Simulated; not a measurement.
# AlCu in the L11 ordering: electron–phonon coupling and resistivity, part 2 of 4

Each step names its level of theory.

So far. Step 2 (Relaxing cell and atoms): The largest force is now zero by symmetry and the largest stress component 0.024 GPa. Step 3 (Relaxing tightly for phonons): The largest force is now zero by symmetry and the largest stress component 0.0084 GPa, small enough for phonons.

The structure was built from a prototype and need not be the compound's stable phase.

**4. Phonons by linear response: q 2×2×2, k 6×6×6**

Level of this step: DFT PBE, scalar-relativistic, plane waves, PAW.

Couplings are defined for a stable lattice alone, so phonons come first.

The input, input.yaml:

```yaml
crystal:
  lattice:
    - [3.6864419633, 1.7177202726, 1.7177202726]
    - [1.7177202726, 3.6864419633, 1.7177202726]
    - [1.7177202726, 1.7177202726, 3.6864419633]
  atoms:
    - { symbol: Al, position: [0.0, 0.0, 0.0] }
    - { symbol: Cu, position: [0.5, 0.5, 0.5] }
kpoints:
  mp_grid: { grid: [6, 6, 6] }
hamiltonian:
  xc: pbe
scf:
  occupations: { method: methfessel_paxton, width: 0.2 }
output:
  eigenvalues: true
phonons:
  method: dfpt
  qmesh: [2, 2, 2]
  temperatures: { t_max: 1000, t_step: 50 }
  qpath:
    path:
      - [[0.0, 0.0, 0.0], [0.5, 0.5, 0.5], [0.80786164, 0.19213836, 0.5]]
      - [[0.5, -0.19213836, 0.19213836], [0.5, 0.0, 0.0], [0.0, 0.0, 0.0], [0.34606918, -0.34606918, 0.0]]
      - [[0.65393082, 0.0, 0.34606918], [0.5, 0.0, 0.5], [0.0, 0.0, 0.0]]
    npoints: 10
```

The run is started by

```bash
dft run input.yaml --threads 4 --pin off --max-ram 8192MiB --backend cpu --events-out ev --progress --plain --runs-dir out
```

Numbers of over 12 decimals in the logs are rounded to 6 here.

What it wrote:

```text
[...]
Crystal: 2 atoms, lattice volume = 27.603 Å³
Basis set: ecut = 420 eV, 541 PW (Γ), exchange–correlation on 60×60×60 points (8 copies of the dense FFT grid, shifted against one another)
Bands: 15, of which v1, the nominal top of the filled ones, is band 11 counted from 1 (10 counted from 0)
Symmetry: 12 space group operations
k-points: 32 of 216
[...]
SCF iter   1: F=—  HF=-7162.851621 eV  |F-HF|=—  |Δ(HF+E_count)|=         —  Δρ=3.68e-3  dr2=5.27e-3  ethr=1.77e-3  ⟨swp⟩=4.1  Hψ=2146  notcnv=0
[...]
SCF iter   8: F=-7162.850347 eV  HF=-7162.850347 eV  |F-HF|=9.09e-12  |Δ(HF+E_count)|=  3.59e-10  S|Δr|=    0.00e0  Δρ=1.49e-7  dr2=5.15e-12  ethr=1.00e-12  ⟨swp⟩=4.3  Hψ=2391  notcnv=0
SCF 1 converged in 8 iterations: F = -7162.850347 eV  dr2 = 5.15e-12
[...]
SCF iter   1: F=—  HF=-7162.850347 eV  |F-HF|=—  |Δ(HF+E_count)|=         —  Δρ=1.23e-7  dr2=3.39e-12  ethr=3.21e-9  ⟨swp⟩=3.3  Hψ=3620  notcnv=0
eigensolver tolerance schedule: the retry pair's looser diagonalisation over-reported the residual by 208244.88 of it (diagonalisation noise at 0.27 of the residual, at the tolerance the schedule requests for it); recorded, not acted on — ethr = c·dr2/N_el stays at c = 1.0e-1
[...]
SCF iter   2: F=-7162.850347 eV  HF=-7162.850347 eV  |F-HF|=9.09e-13  |Δ(HF+E_count)|=  1.71e-10  S|Δr|=    0.00e0  Δρ=5.48e-8  dr2=3.59e-13  ethr=1.00e-12  ⟨swp⟩=5.6  Hψ=1900  notcnv=0
SCF 2 converged in 2 iterations: F = -7162.850347 eV  dr2 = 3.59e-13
phonons: the bands overlap, so this run is a metal and interpolates without the dipole-dipole term. If the crystal is really an insulator or semiconductor, its LO-TO splitting is missing
NSCF: frozen V_eff on 32 k-points
[...]
DFPT response loops at q = (0, 0, 0) (fractional): preconditioner auto → Kerker (q_TF=auto, 2.627 Å⁻¹) (partly filled bands, converged f_vac=0.000); β = 1.00, the filter's whole step (`scf.mixing.beta` (0.50) is not read by the response loops under this deck's `scf.mixing.preconditioner`; to damp them name `kerker` or `kerker_dos`, under which they read `scf.mixing.beta`, and type it under 1.00, their step now; both keys bind the ground state too); Broyden in place of MSR1
[...]
SCF converged after 8 iterations
Stability not checked: this state was not tested for a lower state beside it, because cold or Methfessel-Paxton smearing, or corrected tetrahedra, fill the levels in a way that the test cannot read (fill_not_monotonic; see scf.lower_state_search)
Free energy (F): -7162.850347 eV
[...]
Internal energy: -7162.846952 eV  (E = F + TS)
E sigma→0 (E₀):  -7162.849499 eV
Entropy (-TS):   -0.003395 eV (-1.698 meV/atom)
Fermi energy:    11.976197 eV
[...]
--- Band table (eV; the first three rows and the last of 32) ---
  k-point 0: bands = [... 7 lower, 8.6900, 9.0134, 9.0134, 9.5145, 12.6593, 25.4865, 25.4865, 25.4983]
  k-point 1: bands = [... 7 lower, 8.5770, 8.8815, 8.9712, 10.5823, 13.3483, 19.5531, 22.8452, 23.8930]
  k-point 2: bands = [... 7 lower, 8.5891, 8.8404, 9.3451, 12.0104, 13.3844, 16.2826, 18.8037, 21.4083]
  k-point 31: bands = [... 7 lower, 8.6879, 8.6879, 9.0379, 9.0379, 20.0012, 22.7238, 24.5042, 24.5042]
--- Phonons (Γ-DFPT): 2 representative perturbations + reference (Σ response iterations 7) ---
  ASR residual: 7.760e-5 → 0.000e0 eV/Å²; symmetrization residual: 8.480e-7 eV/Å²
  ASR residual per site (eV/Å²): 2.27e-5 7.76e-5
  Γ frequencies (cm⁻¹): 0.00 0.00 0.00 169.38 169.38 292.93
--- Phonons (arbitrary-q DFPT): 4 irreducible q on the 2×2×2 mesh ---
  q = [0.0000, 0.0000, 0.0000] (star 1, of the zone-centre solve; hermiticity 5.10e-7, symmetrization 3.64e-12): -0.00 0.00 0.00 169.38 169.38 292.93
  q = [0.0000, 0.0000, -0.5000] (star 3, 4 solved perturbations in 360 linear systems a pass and spin channel, the states on 112 of 216 k-point pairs; hermiticity 3.98e-7, symmetrization 9.92e-13): 98.37 146.50 155.78 216.51 256.51 303.62
[...]
q = [-0.5000, -0.5000, -0.5000] (star 1, 2 solved perturbations on 68 of 216 k-point pairs; hermiticity 2.28e-12, symmetrization 2.26e-12): 95.28 95.28 147.50 147.50 169.16 255.95
  sum rule: each row above includes the acoustic sum rule's correction from the zone centre's row sums; it moved no ω² by more than (0.73 cm⁻¹)²
  mesh force constants: q→R imaginary residual 1.80e-17; ASR residual 7.760e-5 → 0.000e0 eV/Å²; symmetrization residual 1.776e-15 eV/Å²
  interpolated dispersion: 73 rows × 6 modes
  density of states and harmonic sums: on the 26×26×26 q-mesh, interpolated from the force constants of a 2×2×2 supercell (no non-analytic term)
  largest difference from the sums on the solved wave vectors: F 7.12e-2 eV, S 1.04e-4 and C_V 3.23e-5 eV/K
  zero-point energy: 0.068143 eV/cell   skipped modes (ω ≤ 0): 3   left out of the sums: 2.84e-5 of the cell's modes: C_V's classical limit lies that fraction below 3 k_B per atom; for a crystal, a wire or a layer, F and S can be off by more, and a phonons.interpolated_qmesh denser along its periods is the remedy for the sampling
```

It took 14 s on 4 threads of Arm Neoverse V2, shared host; peak memory 0.52 GiB.

The column dr2 measures how far the density is from self-consistency, as an energy; F and HF (Harris–Foulkes) agree once it is small.

Numbers from this step:

```yaml
zero_point_energy: 0.06814 eV/cell
share_of_imaginary_modes_in_the_plain_interpolation_between_solved_wavevectors: 0
highest_frequency_solved_or_plainly_interpolated: 318.1 cm⁻¹
debye_temperature_second_moment: 367 K
```

Solved on the 2×2×2 mesh alone; all other wavevectors are interpolated. The phonon branches at the labelled points (cm⁻¹):

```csv
point,branch 1,branch 2,branch 3,branch 4,branch 5,branch 6
Γ,0,0,0,169,169,293
halfway,62,62,109,161,161,279
T,95,95,148,148,169,256
halfway,103,104,157,195,251,263
H2,108,128,151,256,275,290
jump to H0,108,128,151,256,275,290
halfway,102,141,153,248,260,294
L,98,146,156,216,256,304
halfway,81,107,116,190,240,277
Γ,0,0,0,169,169,293
halfway,78,121,125,208,255,274
S0,108,131,150,262,272,288
jump to S2,108,131,150,262,272,288
halfway,109,115,146,239,265,310
F,105,108,145,221,267,318
halfway,77,88,132,194,243,276
Γ,0,0,0,169,169,293
```

The phonon branches as a text plot (rows in cm⁻¹; labels by their first letter):

```
    311 |                                           ******
    298 |*            **   *****      ***          *            *
    285 | **         *  ***     *  ***   ***   ****       *  ***
    272 |   *       ******       **         ***  **  ********
    258 |    *******    **********          *  ******      *
    245 |          *   *   *      *            *    *       *
    232 |         *   *     *              *         *
    219 |            *       ***   *         **       ****   *
    205 |        *  *           *         * *             **
    192 |          *             ** *    * *                ***
    179 |       * *                **** ***                   **
    166 |***  *****                   ***                       *
    152 |   *****  *************                *****
    139 |   *            ****  **            *****   *******
    126 |              **        *          *     **        *
    113 |  *        ******        *        *      ********   *
     99 |     *******     *******  *      **   ***    ******  *
     86 |   **                   ****     *  **            **
     73 | *                        **    * **               ** *
     60 |  *                        **   **                  **
     46 |                            *                        **
     33 | *                          ** **                     **
     20 |*                            * *                       *
      7 |*                             *
         Γ    T        H|H    L        Γ         S|S   F        Γ
```

Lowest modes at the softest wavevector of the mesh. Modes at q = (0.500, 0.500, 0.500), with each element's share of the kinetic energy:

```csv
mode,frequency (cm⁻¹),Al %,Cu %
1,95.3,0,100
2,95.3,0,100
3,147.5,100,0
4,147.5,100,0
5,169.2,0,100
6,256.0,100,0
```

Displacements in mode 2 (95.3 cm⁻¹), the largest set to 1, in the home cell (x, y, z of the real part, then of the imaginary part):
```
Al1  0.00  0.00  0.00  0.00  0.00  0.00
Cu2 -1.00  0.47  0.53 -0.02  0.36 -0.34
```

Displacements in mode 4 (147.5 cm⁻¹), the largest set to 1, in the home cell:
```
Al1 -0.55 -0.45  1.00
Cu2  0.00  0.00  0.00
```

Among the solved wavevectors the lowest mode, translations apart, is 95.3 cm⁻¹, so these are real on this k mesh.

(Continued in part 3 of 4.)

[Logs are printed without paths, hosts, clocks, repeated set-up lines and the standing remarks that a program may print on its own settings, such as how far it seeks lower states.]

[Hosts, paths, dates, database ids (printed as entryN), source tags and the programs' standing remarks are cut or masked in the printed files.]
